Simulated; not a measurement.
# Settings and their price: random alloy of the diamond Si-C (dilute carbon) line, x = 0.0938 (64 atoms)

The cell holds 64 atoms: 58 Si and 6 C. Its edges and angles: a = 10.581 Å, b = 10.581 Å, c = 10.581 Å, α = 90.0°, β = 90.0°, γ = 90.0°. It derives from Si (diamond Si-C (dilute carbon)) and C, repeated 2×2×2. Diamond Si-C (dilute carbon): 64 atoms, 6 of 64 Si sites given to C at random, cell and internal coordinates interpolated linearly between the end members (Vegard's rule); not relaxed, displaced by a Gaussian of 0.02 Å. Lattice constants are starting values near those of PBE.

Geometry: as built.

Reference run: Kohn-Sham DFT, PBE, PAW (set soft_2), plane waves, cutoff 420 eV, Γ point, fixed occupations.

- r.m.s. force component: 1.033 eV/Å
- pressure: 3.706 GPa
- gap (highest filled to lowest empty level): 0.3569 eV
- SCF cycles: 9
- time: 10 s on 4 threads of Arm Neoverse V1, shared host

Q: Estimate how much each variant changes the results, and its time and memory.
- charge +1 (smearing 0.025 eV, spin polarised)
- accuracy high
- support functions low
- cutoff 200 eV
- own harder PAW set (820 eV)
- k-mesh 2×2×2
- functional HSE06
- functional PBE0

Each row is set against the plane-wave reference (Kohn-Sham DFT, PBE, PAW (set soft_2), plane waves; r.m.s. force component 1.03 eV/Å). Energies are set beside the reference only for runs with its functional, potentials and electron count. The program adds a Pulay correction for the finite basis to its stress, so pressure follows the cutoff otherwise than in a code without one. Times are for 4 threads of Arm Neoverse V1, shared host. The reference's time includes ELF and grids, which some other runs skip.

| run | Δ force, r.m.s. (meV/Å) | share of r.m.s. force (%) | Δ energy (meV/atom) | Δ pressure (GPa) | Δ gap (eV) | cycles | time | host memory (GiB) |
| --- | --- | --- | --- | --- | --- | --- | --- | --- |
| reference | - | - | - | - | - | 9 | 10 s | 1.0 |
| charge +1 (smearing 0.025 eV, spin polarised) | 61.1 | 5.92 | - | - | - | 16 | 17 s | 1.5 |
| accuracy high | 0.007 | 6.0e-4 | 0 | 0 | 0 | 12 | 11 s | 1.1 |
| support functions low | 0.227 | 0.022 | -0.570 | -3.0e-4 | 4.0e-4 | 10 | 63 s | 1.7 |
| cutoff 200 eV | 55.1 | 5.33 | 268 | 1.87 | -0.0719 | 11 | 4.4 s | 0.52 |
| own harder PAW set (820 eV) | 1.42 | 0.138 | - | -0.0081 | 0.0024 | 13 | 29 s | 2.2 |
| k-mesh 2×2×2 | 23.7 | 2.29 | -104 | -0.819 | 0.0268 | 9 | 82 s | 5.6 |
| functional HSE06 | 74.4 | 7.20 | - | -1.84 | 0.607 | 25 | 2.3 min | 2.3 |
| functional PBE0 | 78.9 | 7.64 | - | -2.02 | 1.30 | 25 | 2.4 min | 2.3 |

Among the changes of functional, dispersion, potentials or spin set against this reference, functional PBE0 moves the forces most, by 79 meV/Å r.m.s. (7.6 %). Among numerical settings the force difference runs from 0.007 meV/Å (accuracy high) to 55 meV/Å (cutoff 200 eV). The tighter setting k-mesh 2×2×2 moves forces by 2.3 %, so the reference isn't converged in that respect. At 64 atoms the run with support functions low takes roughly 6.1 times the time of plane waves (whose run also made extra analyses, so the like-for-like ratio is larger), in 10 SCF cycles against 9. Differences between support functions and plane waves include what basis error the plane-wave run still has. The gap changes by +0.61 eV with HSE06. 

[Hosts, paths, dates, database ids (printed as entryN), source tags and the programs' standing remarks are cut or masked in the printed files.]
